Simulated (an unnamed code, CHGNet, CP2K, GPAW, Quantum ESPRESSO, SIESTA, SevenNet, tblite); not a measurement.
# Running random cubic perovskite-type alloy of BaTiO3 and PbTiO3 (40 atoms) with SIESTA, part 2 of 2

Aim: run random cubic perovskite-type alloy of BaTiO3 and PbTiO3 (40 atoms) in SIESTA and see how near its forces come to a plane-wave reference.

Program: SIESTA 5.4.2; the method stands at each step. Banners, paths, timers and routine set-up lines are dropped from the logs unmarked, and long logs keep their key lines alone; longer cuts are marked. The potentials were converted by us to PSML.

So far. Step 3 (PBE, SZP, shift 0.01 Ry, mesh 500 Ry): Against the first run (18 %), the force difference from the reference is 30 % (26 SCF steps against 15), with 408 basis functions against 572: the smaller basis costs accuracy. Step 4 (PBE, SZ, shift 0.02 Ry, mesh 500 Ry): Against the first run (18 %), the force difference from the reference is 100 % (24 SCF steps against 15).

## Step 5: PBE, SZ, shift 0.01 Ry, mesh 500 Ry

Method: Kohn-Sham DFT, PBE, PseudoDojo 0.4.1 norm-conserving pseudopotentials (converted to PSML), numerical atomic orbitals (SZ), diagonalisation.

input.fdf reads:

```
SystemLabel cell
NumberOfAtoms 40
NumberOfSpecies 4
%block ChemicalSpeciesLabel
  1 82 Pb
  2 22 Ti
  3 8 O
  4 56 Ba
%endblock ChemicalSpeciesLabel
LatticeConstant 1.0 Ang
%block LatticeVectors
  7.97000 0.00000 0.00000
  0.00000 7.97000 0.00000
  0.00000 0.00000 7.97000
%endblock LatticeVectors
PAO.BasisSize SZ
PAO.EnergyShift 0.01 Ry
XC.Functional GGA
XC.Authors PBE
MeshCutoff 500 Ry
%block kgrid_Monkhorst_Pack
  1 0 0 0.0
  0 1 0 0.0
  0 0 1 0.0
%endblock kgrid_Monkhorst_Pack
SolutionMethod diagon
OccupationFunction FD
ElectronicTemperature 580 K
SCF.Mixer.Method Pulay
SCF.Mixer.Weight 0.15
SCF.Mixer.History 8
SCF.Mix Hamiltonian
MaxSCFIterations 300
SCF.DM.Tolerance 1e-04
SCF.H.Tolerance 1.0e-3 eV
WriteForces T
Write.HirshfeldPop T
Write.VoronoiPop T
Write.DM F
Write.H F
XML.Write F
AtomicCoordinatesFormat Fractional
%block AtomicCoordinatesAndAtomicSpecies
[... 40 atom lines left out: the same atoms as in the first run ...]
%endblock AtomicCoordinatesAndAtomicSpecies
```

On the command line:

```sh
$ OMP_NUM_THREADS=1 siesta < input.fdf > output.txt
```

What it wrote:

```text
Version         : 5.4.2
reinit: System Name:
reinit: System Label: cell
initatom: Reading input for the pseudopotentials and atomic orbitals ----------
Species number:   1 Atomic number:   82 Label: Pb
Species number:   2 Atomic number:   22 Label: Ti
Species number:   3 Atomic number:    8 Label: O
Species number:   4 Atomic number:   56 Label: Ba
Ground state valence configuration (from tables):   6s02  6p02  6d00  5f00
Ground state valence configuration (from tables):   4s02  4p00  3d02  4f00
Ground state valence configuration (from tables):   2s02  2p04  3d00  4f00
Ground state valence configuration (from tables):   6s02  6p00  5d00  4f00
---- Processing specs for species: Pb
GGA--PBE XC_GGA_X_PBE--XC_GGA_C_PBE pb
[... lines left out ...]
stepf: Fermi-Dirac step function
        iscf     Eharris(eV)        E_KS(eV)     FreeEng(eV)     dDmax    Ef(eV) dHmax(eV)
[... lines left out ...]
SCF Convergence by DM+H criterion
[... lines left out ...]
SCF cycle converged after 27 iterations
[... lines left out ...]
   Max    3.714102
[... lines left out ...]
   Max    3.714102    constrained
Stress tensor Voigt[x,y,z,yz,xz,xy] (kbar):       44.73       50.64       39.46       -0.02        0.16       -3.36
[... lines left out ...]
siesta: FreeEng =    -34411.876597
[... lines left out ...]
siesta:   Exch.-corr. =   -7661.787115
siesta:  Ion-electron =  -32158.617215
siesta:       Ion-ion =  -19720.072974
siesta:         Total =  -34411.876168
siesta:         Fermi =      -4.387393
siesta: Stress tensor (static) (eV/Ang**3):
siesta:     0.027917   -0.002098    0.000100
siesta:    -0.002098    0.031607   -0.000011
siesta:     0.000100   -0.000011    0.024631
siesta: Cell volume =        506.261573 Ang**3
siesta: Pressure (static):
siesta:                Solid            Molecule  Units
siesta:          -0.00030552         -0.00063475  Ry/Bohr**3
siesta:          -0.02805163         -0.05827977  eV/Ang**3
siesta:         -44.94366861        -93.37448462  kBar
    Orbital volume contribution        =          11.362720 eV
    (Free)E + p_basis*V_orbitals       =      -34400.513877 eV
    (Free)Eharris+ p_basis*V_orbitals  =      -34400.513877 eV
Hirshfeld Atomic Populations:
Atom #   charge [q] valence [e]  Species
     1     0.527418   13.472582  Pb
     2     0.466613   11.533387  Ti
     3    -0.360777    6.360777  O
     4    -0.325320    6.325320  O
     5    -0.334169    6.334169  O
     6     0.531673   13.468327  Pb
     7     0.469116   11.530884  Ti
[...]
11     0.609391    9.390609  Ba
    12     0.473441   11.526559  Ti
[...]
16     0.549660   13.450340  Pb
[...]
26     0.596758    9.403242  Ba
[...]
31     0.648087    9.351913  Ba
[...]
--------------------
 Total    -0.000013
Voronoi Atomic Populations:
Atom #   charge [q] valence [e]  Species
[...]
16     0.436200   13.563800  Pb
[...]
21     0.443363   13.556637  Pb
[...]
31     0.388616    9.611384  Ba
    32     0.408930   11.591070  Ti
[...]
36     0.393733    9.606267  Ba
    37     0.406336   11.593664  Ti
[...]
39    -0.286875    6.286875  O
    40    -0.268681    6.268681  O
--------------------
 Total    -0.000013
```

Against the reference:

* r.m.s. force component: 0.8555 eV/Å
* r.m.s. difference of force components: 471 meV/Å
* longest difference of force vectors: 2405 meV/Å
* force difference over r.m.s. force: 90.36 %
* slope of forces against the reference's: 1.439
* correlation of force components: 0.8766
* gap (highest filled to lowest empty level): 0.8899 eV
* gap difference: -0.5301 eV
* pressure: -4.494 GPa
* pressure difference: -7.888 GPa

This is a coarse setting, run to see what it loses.

Against the first run (18 %), the force difference from the reference is 90 % (27 SCF steps against 15), with 232 basis functions against 572: the smaller basis costs accuracy.

## Step 6: PBE, TZP, shift 0.01 Ry, mesh 500 Ry

Method: Kohn-Sham DFT, PBE, PseudoDojo 0.4.1 norm-conserving pseudopotentials (converted to PSML), numerical atomic orbitals (TZP), diagonalisation.

Changes to input.fdf since step 5:

```diff
@@ -15,3 +15,3 @@
 %endblock LatticeVectors
-PAO.BasisSize SZ
+PAO.BasisSize TZP
 PAO.EnergyShift 0.01 Ry
```

On the command line:

```sh
$ OMP_NUM_THREADS=1 mpirun -np 2 siesta < input.fdf > output.txt
```

What it wrote:

```text
Version         : 5.4.2
reinit: System Name:
reinit: System Label: cell
initatom: Reading input for the pseudopotentials and atomic orbitals ----------
Species number:   1 Atomic number:   82 Label: Pb
Species number:   2 Atomic number:   22 Label: Ti
Species number:   3 Atomic number:    8 Label: O
Species number:   4 Atomic number:   56 Label: Ba
Ground state valence configuration (from tables):   6s02  6p02  6d00  5f00
Ground state valence configuration (from tables):   4s02  4p00  3d02  4f00
Ground state valence configuration (from tables):   2s02  2p04  3d00  4f00
Ground state valence configuration (from tables):   6s02  6p00  5d00  4f00
---- Processing specs for species: Pb
GGA--PBE XC_GGA_X_PBE--XC_GGA_C_PBE pb
[... lines left out ...]
stepf: Fermi-Dirac step function
        iscf     Eharris(eV)        E_KS(eV)     FreeEng(eV)     dDmax    Ef(eV) dHmax(eV)
[... lines left out ...]
SCF Convergence by DM+H criterion
[... lines left out ...]
SCF cycle converged after 17 iterations
[... lines left out ...]
   Max    2.385018
[... lines left out ...]
   Max    2.385018    constrained
Stress tensor Voigt[x,y,z,yz,xz,xy] (kbar):      -28.76      -24.39      -32.58       -0.14        0.37       -1.58
[... lines left out ...]
siesta: FreeEng =    -34466.343449
[... lines left out ...]
siesta:   Exch.-corr. =   -7542.255386
siesta:  Ion-electron =  -31043.765069
siesta:       Ion-ion =  -19720.072974
siesta:         Total =  -34466.343430
siesta:         Fermi =      -6.139275
siesta: Stress tensor (static) (eV/Ang**3):
siesta:    -0.017949   -0.000985    0.000230
siesta:    -0.000985   -0.015224   -0.000088
siesta:     0.000230   -0.000088   -0.020334
siesta: Cell volume =        506.261573 Ang**3
siesta: Pressure (static):
siesta:                Solid            Molecule  Units
siesta:           0.00019425         -0.00012961  Ry/Bohr**3
siesta:           0.01783556         -0.01190062  eV/Ang**3
siesta:          28.57571957        -19.06689431  kBar
    Orbital volume contribution        =          28.974755 eV
    (Free)E + p_basis*V_orbitals       =      -34437.368693 eV
    (Free)Eharris+ p_basis*V_orbitals  =      -34437.368693 eV
Hirshfeld Atomic Populations:
Atom #   charge [q] valence [e]  Species
     1     0.572989   13.427011  Pb
     2     0.450144   11.549856  Ti
     3    -0.315177    6.315177  O
     4    -0.303581    6.303581  O
     5    -0.313737    6.313737  O
     6     0.575082   13.424918  Pb
     7     0.447002   11.552998  Ti
[...]
11     0.327128    9.672872  Ba
    12     0.457578   11.542422  Ti
[...]
16     0.620769   13.379231  Pb
[...]
26     0.316107    9.683893  Ba
[...]
31     0.370057    9.629943  Ba
[...]
--------------------
 Total     0.000003
Voronoi Atomic Populations:
Atom #   charge [q] valence [e]  Species
[...]
16     0.621749   13.378251  Pb
[...]
21     0.621071   13.378929  Pb
[...]
31     0.359520    9.640480  Ba
    32     0.561184   11.438816  Ti
[...]
36     0.363320    9.636680  Ba
    37     0.557433   11.442567  Ti
[...]
39    -0.366514    6.366514  O
    40    -0.341818    6.341818  O
--------------------
 Total     0.000003
```

Compared with the plane-wave run:

* r.m.s. force component: 0.595 eV/Å
* r.m.s. difference of force components: 109.2 meV/Å
* longest difference of force vectors: 600.9 meV/Å
* force difference over r.m.s. force: 20.95 %
* slope of forces against the reference's: 1.13
* correlation of force components: 0.9896
* gap (highest filled to lowest empty level): 1.265 eV
* gap difference: -0.1549 eV
* pressure: 2.858 GPa
* pressure difference: -0.5362 GPa

Against the first run (18 %), the force difference from the reference is 21 %, with 736 basis functions against 572: size alone doesn't set the difference here.

The difference per atom is largest on Ti (0.31 eV/Å on average, against 0.12 on O).

## Step 7: PBE, DZ, shift 0.01 Ry, mesh 500 Ry

Method: Kohn-Sham DFT, PBE, PseudoDojo 0.4.1 norm-conserving pseudopotentials (converted to PSML), numerical atomic orbitals (DZ), diagonalisation.

Changes to input.fdf since step 6:

```diff
@@ -15,3 +15,3 @@
 %endblock LatticeVectors
-PAO.BasisSize TZP
+PAO.BasisSize DZ
 PAO.EnergyShift 0.01 Ry
```

On the command line:

```sh
$ OMP_NUM_THREADS=1 siesta < input.fdf > output.txt
```

What it wrote:

```text
Version         : 5.4.2
reinit: System Name:
reinit: System Label: cell
initatom: Reading input for the pseudopotentials and atomic orbitals ----------
Species number:   1 Atomic number:   82 Label: Pb
Species number:   2 Atomic number:   22 Label: Ti
Species number:   3 Atomic number:    8 Label: O
Species number:   4 Atomic number:   56 Label: Ba
[... lines left out ...]
SCF Convergence by DM+H criterion
[... lines left out ...]
SCF cycle converged after 16 iterations
[... lines left out ...]
   Max    2.514430
[... lines left out ...]
   Max    2.514430    constrained
Stress tensor Voigt[x,y,z,yz,xz,xy] (kbar):       23.82       28.57       21.71       -0.32        0.16       -2.26
[... lines left out ...]
siesta: FreeEng =    -34450.925004
[... lines left out ...]
siesta:         Fermi =      -5.930440
[... lines left out ...]
siesta:         -24.69783184        -74.87709003  kBar
[... lines left out ...]
     4    -0.314081    6.314081  O
     5    -0.324713    6.324713  O
     6     0.606599   13.393401  Pb
     7     0.443588   11.556412  Ti
[...]
11     0.405596    9.594404  Ba
    12     0.455979   11.544021  Ti
[...]
16     0.651907   13.348093  Pb
[...]
26     0.392540    9.607460  Ba
[...]
31     0.437276    9.562724  Ba
[...]
--------------------
 Total    -0.000014
Voronoi Atomic Populations:
Atom #   charge [q] valence [e]  Species
[...]
16     0.646499   13.353501  Pb
[...]
21     0.650707   13.349293  Pb
[...]
31     0.403321    9.596679  Ba
    32     0.543263   11.456737  Ti
[...]
36     0.407980    9.592020  Ba
    37     0.538071   11.461929  Ti
[...]
39    -0.378482    6.378482  O
    40    -0.353276    6.353276  O
--------------------
 Total    -0.000014
```

Numbers from this run, and their distance from the reference:

```yaml
r_m_s_force_component: 0.6363 eV/Å
r_m_s_difference_of_force_components: 178.7 meV/Å
longest_difference_of_force_vectors: 823.8 meV/Å
force_difference_over_r_m_s_force: 34.3 %
slope_of_forces_against_the_reference_s: 1.187
correlation_of_force_components: 0.9718
spacing_of_highest_filled_and_lowest_empty_level: 1.153 eV
gap_difference: -0.2671 eV
pressure: -2.47 GPa
pressure_difference: -5.864 GPa
```

This is a coarse setting, run to see what it loses.

Against the first run (18 %), the force difference from the reference is 34 %, with 396 basis functions against 572: the smaller basis costs accuracy.

The difference per atom is largest on Ti (0.57 eV/Å on average, against 0.17 on O).

## Step 8: The ladder

Differences are against the plane-wave reference, forces as r.m.s. over components; share is that over the reference's r.m.s. force, slope the least-squares factor from reference forces to these. Total energies of different programs have different zeros and aren't compared.

```
                                                 run  Δ force, r.m.s. (meV/Å)  share (%)  slope  Δ pressure (GPa)  Δ gap (eV)  cores
                                           reference                        -          -      -                 -           -      8
         SIESTA PBE, DZP, shift 0.01 Ry, mesh 500 Ry                     96.1       18.4  1.134            0.0399      -0.164      2
SIESTA PBE, SZP, shift 0.01 Ry, mesh 500 Ry (coarse)                      155       29.7  1.216              2.72      -0.297      1
 SIESTA PBE, SZ, shift 0.02 Ry, mesh 500 Ry (coarse)                      519       99.5  1.427             -20.8      -0.479      1
 SIESTA PBE, SZ, shift 0.01 Ry, mesh 500 Ry (coarse)                      471       90.4  1.439             -7.89      -0.530      1
         SIESTA PBE, TZP, shift 0.01 Ry, mesh 500 Ry                      109       20.9  1.130            -0.536      -0.155      2
 SIESTA PBE, DZ, shift 0.01 Ry, mesh 500 Ry (coarse)                      179       34.3  1.187             -5.86      -0.267      1
```

Rows marked coarse were listed beforehand as settings not expected to be converged; some can still land near the reference.

Mean charges by element (e), by run and scheme:

```
                                        run     scheme     Pb     Ti      O     Ba
                                  reference     Löwdin  +0.94  +1.33  -0.81  +1.76
SIESTA PBE, DZP, shift 0.01 Ry, mesh 500 Ry  Hirshfeld  +0.59  +0.44  -0.30  +0.35
SIESTA PBE, TZP, shift 0.01 Ry, mesh 500 Ry  Hirshfeld  +0.60  +0.45  -0.31  +0.35
```

The reference's Löwdin charges lack the electrons that the projection spills, 0.051 e an atom on average.

Further runs of this program without a result: SIESTA PBE, SZ, shift 0.02 Ry, mesh 500 Ry, order-N, radius 6.5 Å, eta -2.92 eV (stopped at the start); SIESTA PBE, SZ, shift 0.02 Ry, mesh 500 Ry, order-N, radius 4.5 Å, eta -2.92 eV (stopped at the start).

## Step 9: Summary of results

| Item | Value |
| --- | --- |
| nearest in forces | SIESTA PBE, DZP, shift 0.01 Ry, mesh 500 Ry, 18 % |

The PBE runs in local orbitals, coarse settings apart, differ by 18 % (SIESTA PBE, DZP, shift 0.01 Ry, mesh 500 Ry) to 21 % (SIESTA PBE, TZP, shift 0.01 Ry, mesh 500 Ry); basis, grid and potentials can all enter. Runs with settings chosen to be coarse differ by 30 % (SIESTA PBE, SZP, shift 0.01 Ry, mesh 500 Ry) to 100 % (SIESTA PBE, SZ, shift 0.02 Ry, mesh 500 Ry), their programs' other errors included. SIESTA PBE, SZP, shift 0.01 Ry, mesh 500 Ry stiffens the forces by a factor of 1.22 while following their directions (correlation 0.986). At the same functional, gaps differ from the reference's 1.42 eV by between -0.53 and -0.15 eV. These are spacings on the run's k-points, which needn't hold the band edges. In pressure, SIESTA PBE, SZ, shift 0.02 Ry, mesh 500 Ry misses by -20.8 GPa, at the same functional. Charges hang on scheme and program or settings: among these rows the mean for Ba runs from +0.35 to +1.76 e. The host structure and its lattice constant were typed by rule, without a check against the phase diagram. The reference's pressure of 3.4 GPa belongs to a cell and atoms that aren't relaxed at this level. The electronic-structure runs sample only Γ, in a cell whose shortest periodic width is 8 Å. Spin–orbit coupling is left out, which matters for the levels of the heavy elements.

[Also dropped from logs without a mark: logging warnings of Python, and SIESTA's first energy breakdown and zero terms.]

[Logs are printed without paths, hosts, clocks, repeated set-up lines and the standing remarks that a program may print on its own settings, such as how far it seeks lower states.]

[Hosts, paths, dates, database ids (printed as entryN), source tags and the programs' standing remarks are cut or masked in the printed files.]

[This study's Quantum ESPRESSO runs used version 7.5.]
